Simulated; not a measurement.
# The MXene W2C1 with S ends: bands and core levels, part 2 of 3

Aim: core-level components, unfolded bands and work function of the MXene W2C1 with S ends. Spin–orbit coupling is left out of the bands unless a step names it.

DFT, PBE, plane-wave PAW, default files, scalar-relativistic (the session's first sound run).

So far, work function, upper face (eV): step 2 (relaxation) 5.08.

### Step 3. Bands by layer (continued)

From the Fermi level. Table of planar mean, electrostatic potential by z:

```csv
z (Å),"planar mean, electrostatic potential (eV)"
0.0,5.08
0.5,5.08
1.0,5.08
1.5,5.08
2.0,5.08
2.5,5.08
3.0,5.08
3.5,5.08
4.0,5.08
4.5,5.08
5.0,5.07
5.5,5.00
6.0,4.69
6.5,3.16
7.0,-3.35
7.5,-7.63
8.0,-7.06
8.5,-9.41
9.0,-17.1
9.5,-15.5
10.0,-12.5
10.5,-12.7
11.0,-16.5
11.5,-16.2
12.0,-7.88
12.5,-7.50
13.0,-7.28
13.5,-1.71
14.0,3.67
14.5,4.79
15.0,5.02
15.5,5.07
16.0,5.08
16.5,5.08
17.0,5.08
17.5,5.08
18.0,5.08
18.5,5.08
19.0,5.08
19.5,5.08
20.0,5.08
```

Shapes are the site's partial DOS without matrix elements, which overweights lines from ligand s bands. Intensity against emission energy less the core level's binding energy, zero at the Fermi level; read off at these points; 7 of 10 lines; values in % of the unpolarised maximum:

```csv
emission energy less the core level's binding energy (eV),S K-beta,"S K-beta, E along x","S K-beta, E along y","S K-beta, E along z","S L2,3",W L-beta5,C K
-17.00,0.361,0.343,0.343,0.396,1.13,10.4,0.137
-16.50,0.418,0.392,0.392,0.470,1.59,11.7,0.161
-16.00,0.510,0.466,0.466,0.598,2.54,13.3,0.200
-15.50,0.681,0.596,0.596,0.852,5.38,15.3,0.283
-15.00,0.977,0.842,0.842,1.25,11.7,17.5,0.513
-14.50,1.42,1.26,1.26,1.74,24.0,20.0,1.11
-14.00,2.05,1.86,1.86,2.43,49.2,22.5,1.89
-13.50,2.52,2.18,2.18,3.19,84.7,24.8,1.93
-13.00,2.32,1.89,1.89,3.17,96.1,26.6,1.51
-12.50,1.75,1.50,1.50,2.25,51.5,27.9,0.962
-12.00,1.33,1.21,1.21,1.55,15.6,28.9,0.615
-11.50,1.20,1.15,1.15,1.30,5.48,29.8,0.599
-11.00,1.27,1.24,1.24,1.31,2.97,31.2,0.705
-10.50,1.45,1.44,1.44,1.46,1.92,33.4,0.903
-10.00,1.75,1.76,1.76,1.74,1.38,36.7,1.25
-9.50,2.27,2.29,2.29,2.21,1.10,41.1,1.96
-9.00,3.28,3.37,3.37,3.10,1.02,46.7,4.10
-8.50,5.52,5.68,5.68,5.19,1.71,53.4,15.5
-8.00,8.61,8.16,8.16,9.51,4.00,61.1,36.4
-7.50,11.6,10.3,10.3,14.3,6.38,69.3,56.4
-7.00,15.8,15.7,15.7,16.0,4.39,77.5,54.3
-6.50,24.9,29.2,29.2,16.4,3.47,85.0,83.7
-6.00,41.9,51.3,51.3,23.1,1.92,91.4,97.8
-5.50,58.1,66.5,66.5,41.3,1.87,96.0,60.5
-5.00,58.4,61.1,61.1,52.8,3.23,98.9,33.9
-4.50,64.8,63.9,63.9,66.7,3.53,100.0,22.7
-4.00,83.2,75.1,75.1,99.4,4.81,99.4,17.5
-3.50,98.7,85.8,85.8,125,6.99,97.2,18.0
-3.42,99.7,86.1,86.1,127,7.48,96.8,17.7
-3.32,99.9,85.3,85.3,129,8.03,96.1,17.5
-3.22,98.9,83.5,83.5,130,8.33,95.3,17.6
-3.00,92.6,76.5,76.5,125,7.61,93.5,17.7
-2.50,68.4,59.5,59.5,86.3,2.80,88.6,14.0
-2.00,50.8,49.2,49.2,54.0,1.32,82.9,16.7
-1.50,34.3,33.1,33.1,36.7,0.733,76.6,11.1
-1.00,29.5,32.1,32.1,24.3,0.402,69.9,9.91
-0.50,24.8,28.8,28.8,16.3,0.228,62.7,10.0
0.00,13.1,14.3,14.3,9.40,0.176,55.1,3.74
0.50,5.71,5.93,5.93,4.79,0.106,47.5,0.569
1.00,3.41,3.47,3.47,3.15,0.0928,40.4,0.373
```

Sums over each group's atoms; left-over states aren't shared out by site. Site centres, by row:

```csv
group,element,shell,occupied states,centre of occupied part (eV),centre up to the window's top (eV)
layer 1,S,3s,7.188,-12.29,-12.1
layer 1,S,3p,17.53,-3.849,-3.316
layer 2,W,6s,2.198,-10.42,-9.36
layer 2,W,5d,18.99,-4.954,-2.829
layer 3,C,2s,5.071,-12.03,-11.91
layer 3,C,2p,13.24,-5.764,-5.069
inner group,W,6s,2.198,-10.42,-9.36
inner group,W,5d,18.99,-4.954,-2.829
other layers,S,3s,7.188,-12.29,-12.1
other layers,S,3p,17.53,-3.849,-3.316
```

Shapes are the site's partial DOS without matrix elements, which overweights lines from ligand s bands. Emission peaks, by row:

```csv
line,energy (eV),height (%)
S K-beta,-5.35,59.03
S K-beta,-3.35,100
"S K-beta, E along x",-5.5,66.61
"S K-beta, E along x",-3.45,86.13
"S K-beta, E along x",-0.85,32.83
"S K-beta, E along y",-5.5,66.61
"S K-beta, E along y",-3.45,86.13
"S K-beta, E along y",-0.85,32.83
"S K-beta, E along z",-3.2,129.9
"S L2,3",-13.15,100
"S L2,3",-7.45,6.489
"S L2,3",-3.2,8.372
W L-beta5,-4.4,100
C K,-7.45,56.98
C K,-6.1,100
C K,-3.65,18.28
C K,-3.05,17.94
C K,-2.15,18.69
C K,-0.65,11.15
"C K, E along x",-7.45,66.22
"C K, E along x",-6.15,113.4
"C K, E along x",-3.1,16.88
"C K, E along x",-2.1,23.77
"C K, E along x",-0.65,15.63
"C K, E along y",-7.45,66.22
"C K, E along y",-6.15,113.4
"C K, E along y",-3.1,16.88
"C K, E along y",-2.1,23.77
"C K, E along y",-0.65,15.63
"C K, E along z",-7.45,38.49
"C K, E along z",-5.8,88.39
"C K, E along z",-5.3,89.03
"C K, E along z",-3,20.22
```

Recipe: projected DOS times atomic cross section and asymmetry factor (linear light, 10° from the polarisation), occupied states only, Fermi edge at 300 K, a Lorentzian width of 0.05 eV growing by 0.03 eV per eV of binding energy, and a resolution of 0.2 eV. Each atom is damped by exp[−depth/(λ cos θ)], θ = 45° from the normal, λ from the universal curve. Curves are cut 10 eV under the photon energy, above any shell that the free atom's threshold puts out of reach, or at the lower edge of the window: 11.2 eV at 21.2 eV, 17.2 eV at 40.8 eV, 17.2 eV at 150 eV, 17.2 eV at 1486.7 eV and 17.2 eV at 8047.8 eV. A star in tables and legends marks shells that hold the states left over by the projection (0.9 % of the filled ones), a stand-in for orbitals that the files don't project on. Matrix elements of the solid and inelastic losses aren't modelled, nor non-dipole terms, which matter above 3 keV.

How the area divides among the shells (%):

```csv
shell,21.2 eV,40.8 eV,150 eV,1486.7 eV,8047.8 eV
S 3s,0.0,6.7,23.8,21.4,25.9
S 3p,24.9,4.0,53.6,9.6,1.7
W 6s,0.0,0.0,0.5,1.6,6.4
W 5d,56.4,69.7,8.0,64.7,64.0
C 2s,0.2,4.5,9.0,2.4,1.2
C 2p,18.2,14.9,5.1,0.1,0.0
```

Regions along c: top from 11.1 to 16.9 Å, middle from 9.3 to 11.1 Å. The top region's edge passes close to a layer, so the weights are only a guide.

States with weight above 0.08 nearest the zero at K of the zone, within the window kept, -7.9 to 1.7 eV (levels that the program groups as degenerate share a row):

```csv
E (eV),"weight, total","weight, top","weight, middle"
-7.15,2.00,0.32,1.37
-5.93,1.00,0.38,0.24
-5.86,1.00,0.44,0.12
-4.48,1.00,0.28,0.43
-4.34,2.00,0.81,0.38
-4.17,2.00,0.87,0.26
-0.76,2.00,0.57,0.85
-0.48,1.00,0.34,0.33
1.61,2.00,0.67,0.66
```

States with weight above 0.08 nearest the zero at Γ of the zone, within the window kept, -7.9 to 1.7 eV (levels that the program groups as degenerate share a row):

```csv
E (eV),"weight, total","weight, top","weight, middle"
-6.57,2.00,0.34,1.31
-4.15,1.00,0.45,0.10
-3.09,2.00,0.75,0.49
-2.63,1.00,0.41,0.17
-2.54,2.00,0.57,0.86
-0.99,1.00,0.30,0.39
-0.69,2.00,0.85,0.29
0.74,2.00,0.66,0.68
1.09,1.00,0.25,0.50
```

States with weight above 0.08 nearest the zero at M of the zone, within the window kept, -7.9 to 1.7 eV (levels that the program groups as degenerate share a row):

```csv
E (eV),"weight, total","weight, top","weight, middle"
-5.02,1.00,0.38,0.25
-3.19,1.00,0.44,0.11
-3.16,1.00,0.42,0.17
-3.05,1.00,0.41,0.18
-2.21,1.00,0.41,0.19
0.24,1.00,0.29,0.41
0.78,1.00,0.29,0.41
1.34,1.00,0.34,0.33
1.56,1.00,0.29,0.42
1.68,1.00,0.31,0.38
```

The largest force component on a free atom is 0.004 eV/Å, so the atoms are at rest for these settings too. At the Fermi level the DOS is 8.35 states/eV a cell, and on the broadened curves W 5d holds 73 % of the total there.

### Step 4. Core levels by total-energy differences

One site of each element is chosen, so the run gives levels and no shifts between sites. Each chosen atom gets a core hole in a self-consistent pass of its own.

Contents of input.yaml:

```yaml
crystal:
  lattice:
    - [6.5463658723, 0.0, 0.0]
    - [-3.2731829361, 5.6693191478, 0.0]
    - [0.0, 0.0, 20.4]
  atoms:
    - { symbol: S, position: [0.0, 0.0, 0.6313716797] }
    - { symbol: S, position: [1.0, 0.5, 0.6313716797] }
    - { symbol: S, position: [0.5, 0.0, 0.6313716797] }
    - { symbol: S, position: [0.5, 0.5, 0.6313716797] }
    - { symbol: W, position: [0.3333333333, 0.6666666667, 0.5521617249] }
    - { symbol: W, position: [0.3333333333, 0.1666666667, 0.5521617249] }
    - { symbol: W, position: [0.8333333333, 0.6666666667, 0.5521617249] }
    - { symbol: W, position: [0.8333333333, 0.1666666667, 0.5521617249] }
    - { symbol: C, position: [0.1666666667, 0.3333333333, 0.5] }
    - { symbol: C, position: [0.1666666667, 0.8333333333, 0.5] }
    - { symbol: C, position: [0.6666666667, 0.3333333333, 0.5] }
    - { symbol: C, position: [0.6666666667, 0.8333333333, 0.5] }
    - { symbol: W, position: [0.0, 0.0, 0.4478382751] }
    - { symbol: W, position: [1.0, 0.5, 0.4478382751] }
    - { symbol: W, position: [0.5, 0.0, 0.4478382751] }
    - { symbol: W, position: [0.5, 0.5, 0.4478382751] }
    - { symbol: S, position: [0.3333333333, 0.6666666667, 0.3686283203] }
    - { symbol: S, position: [0.3333333333, 0.1666666667, 0.3686283203] }
    - { symbol: S, position: [0.8333333333, 0.6666666667, 0.3686283203] }
    - { symbol: S, position: [0.8333333333, 0.1666666667, 0.3686283203] }
kpoints:
  mp_grid: { grid: [6, 6, 1] }
scf:
  occupations: { method: fermi_dirac, width: 0.05 }
  n_extra_bands: 16
hamiltonian:
  xc: pbe
  pseudopotentials: { kind: paw }
output:
  forces: true
  write_potential: true
  volumetric_format: []
  core_levels:
    shells: { C: "1s", S: "2p", W: "4f" }
    counted_from: fermi_level
    add_spin: false
```

Launch:

```bash
dft run input.yaml --threads 4 --pin off --max-ram 14336MiB --backend cpu --events-out ev --progress --plain --runs-dir out
```

Wall time 64 s (4 threads of Arm Neoverse V1, shared host); peak memory 2.2 GiB.

Levels are total-energy differences with one electron taken from the core. The electron goes to the Fermi level, so the difference is a binding energy from E_F. The hole's nearest image is 6.5 Å away, and the holes carry no spin, so absolute levels are rough.

```csv
atom,region,shell,level (eV),shift (eV),j lines (eV),doubts
S1,layer 1,2p,161.69,-,162.49 / 161.28,-
W5,layer 2,4f,33.29,-,34.51 / 32.38,dataset error 0.07 eV
C9,layer 3,1s,283.41,-,-,-
```

Levels of p, d and f shells are means over their two j lines, weighted by degeneracy; the splitting comes from the atom's own solve. 

### Step 5. With RPBE

This step: DFT, RPBE, plane-wave PAW, default files, scalar-relativistic.

The run is repeated with RPBE on the same cell, to see how much the levels hang on the functional.

input.yaml, as its differences from that of step 4:

```diff
@@ -30,5 +30,5 @@
   occupations: { method: fermi_dirac, width: 0.05 }
-  n_extra_bands: 16
+  n_extra_bands: 18
 hamiltonian:
-  xc: pbe
+  xc: rpbe
   pseudopotentials: { kind: paw }
@@ -38,5 +38,18 @@
   volumetric_format: []
-  core_levels:
-    shells: { C: "1s", S: "2p", W: "4f" }
-    counted_from: fermi_level
-    add_spin: false
+  eigenstates:
+    kpoints:
+      - [-0.33333333, -0.33333333, 0.0]
+      - [-0.375, -0.375, 0.0]
+      - [-0.41666667, -0.41666667, 0.0]
+      - [-0.45833333, -0.45833333, 0.0]
+      - [0.5, 0.5, 0.0]
+      - [0.45833333, 0.45833333, 0.0]
+      # [... 29 more points ...]
+      - [-0.25, 0.5, 0.0]
+      - [-0.29166667, -0.41666667, 0.0]
+    e_range: [-8.0, 4.0]
+    unfold:
+      supercell_matrix: [[2, 0, 0], [0, 2, 0], [0, 0, 1]]
+      layers:
+        axis: 3
+        edges: [0.17255, 0.454357, 0.454457, 0.545541, 0.545641, 0.827448]
```

Elapsed: 61 s, on 4 threads; peak memory 2.6 GiB.

Numbers from this step:

```
free energy               : -91439.2338 eV
energy at zero smearing   : -91439.1991 eV
smearing term TS          : 0.06932 eV
Fermi energy              : 2.773 eV
work function, upper face : 4.986 eV
work function, lower face : 4.986 eV
```

A(k,E), total over k along the path and E. Zero: Fermi level.

Values in eV⁻¹, 12 rows by 16 columns, each cell a mean:
```
2.1 2.3 2.3 2.7 3.3 2.2 1.4 1.7 2.6 2.5 2.6 2.5 3.0 2.4 2.2 2.1
0.2 1.0 1.2 1.2 0.9 1.5 2.3 2.1 1.1 0.7 1.2 1.5 2.0 1.7 0.6 0.1
1.4 0.5 0.1 0.1 0.6 1.4 1.0 1.4 1.5 1.3 1.2 1.0 0.5 0.8 1.9 1.8
2.2 2.2 1.5 0.6 1.1 1.3 2.6 1.8 1.0 0.8 0.2 0.1 0.1 0.1 0.4 1.7
0.1 0.2 1.0 1.9 1.4 1.4 0.5 0.8 1.0 0.2 0.2 0.4 0.5 1.0 0.9 0.1
0.1 0.1 0.3 1.5 2.2 2.7 3.7 3.4 2.9 3.3 2.5 1.9 1.3 0.5 0.1 0.1
0.3 1.1 2.3 2.4 2.6 2.7 2.2 2.3 2.5 2.3 2.2 2.6 3.0 3.1 1.3 0.3
5.0 3.6 2.3 1.3 1.5 1.7 1.2 1.4 1.8 1.0 1.2 0.5 0.2 0.5 2.6 4.9
0.9 1.4 0.8 1.4 1.0 0.1 0.1 0.1 0.4 1.5 1.2 2.0 3.0 2.7 2.2 1.0
2.3 2.3 2.8 1.9 0.5 0.2 0.1 0.1 0.2 0.9 2.8 3.1 2.2 2.1 2.3 2.3
0.7 1.2 1.3 1.3 1.3 2.0 2.2 2.2 1.8 1.7 1.0 0.6 0.8 1.2 1.2 0.7
1.9 1.2 1.2 1.3 1.9 0.6 0.1 0.2 1.2 1.4 0.8 0.1 0.1 0.1 0.4 1.9
```
Columns: k along the path (Å⁻¹) from 0 to 3.03; rows upwards: E (eV) from -7.7 to 1.71.

Peaks of A(k,E) at the labelled points: for each region the eleven nearest the zero at most, each over 6 % of that point's highest, and the highest may be left out; weight and spread sum the levels within three half widths or 0.3 eV, so near peaks share levels. Peaks of the spectral function, the first 40 of 77 rows:

```csv
point,weight on,E (eV),A (1/eV),weight near the peak,rms spread of levels (eV)
K,total,-7.16,7.936,2,0
K,total,-5.9,6.72,2,0.036
K,total,-4.34,10.67,5,0.109
K,total,-4.2,10.01,5,0.109
K,total,-0.76,8.272,3,0.134
K,total,-0.48,4.592,3,0.134
K,total,1.62,7.918,2,0
K,top,-7.16,1.261,0.315,0
K,top,-5.9,2.736,0.817,0.036
K,top,-4.34,4.275,1.966,0.103
K,top,-4.2,4.26,1.966,0.103
K,top,-0.76,2.385,0.907,0.137
K,top,-0.48,1.508,0.907,0.137
K,top,1.62,2.649,0.669,0
K,middle,-7.16,5.411,1.37,0
K,middle,-5.92,1.286,0.364,0.034
K,middle,-4.48,2.223,1.065,0.113
K,middle,-4.36,2.185,1.065,0.113
K,middle,-4.22,1.507,1.065,0.113
K,middle,-0.76,3.492,1.182,0.128
K,middle,-0.48,1.573,1.182,0.128
K,middle,1.62,2.608,0.659,0
Γ,total,-6.58,7.972,2,0
Γ,total,-4.16,4.072,1,0
Γ,total,-3.1,8.248,2,0
Γ,total,-2.56,9.949,3,0.044
Γ,total,-0.98,4.682,3,0.128
Γ,total,-0.72,8.344,3,0.128
Γ,total,0.74,8.179,2,0
Γ,total,1.1,4.44,1,0
Γ,top,-6.58,1.366,0.342,0
Γ,top,-4.16,1.817,0.449,0
Γ,top,-3.1,3.112,0.757,0
Γ,top,-2.56,3.094,0.979,0.046
Γ,top,-0.98,1.504,1.157,0.119
Γ,top,-0.72,3.518,1.157,0.119
Γ,top,0.74,2.683,0.659,0
Γ,top,1.1,1.139,0.247,0
Γ,middle,-6.58,5.233,1.315,0
Γ,middle,-4.16,0.437,0.102,0
```

(Continued in part 3 of 3.)

[Logs are printed without paths, hosts, clocks, repeated set-up lines and the standing remarks that a program may print on its own settings, such as how far it seeks lower states.]

[Hosts, paths, dates, database ids (printed as entryN), source tags and the programs' standing remarks are cut or masked in the printed files.]

[Maps of the electrostatic potential energy from the program leave out the sawtooth potential of an applied field or a dipole correction, so their vacuum need not be flat; work functions include it.]
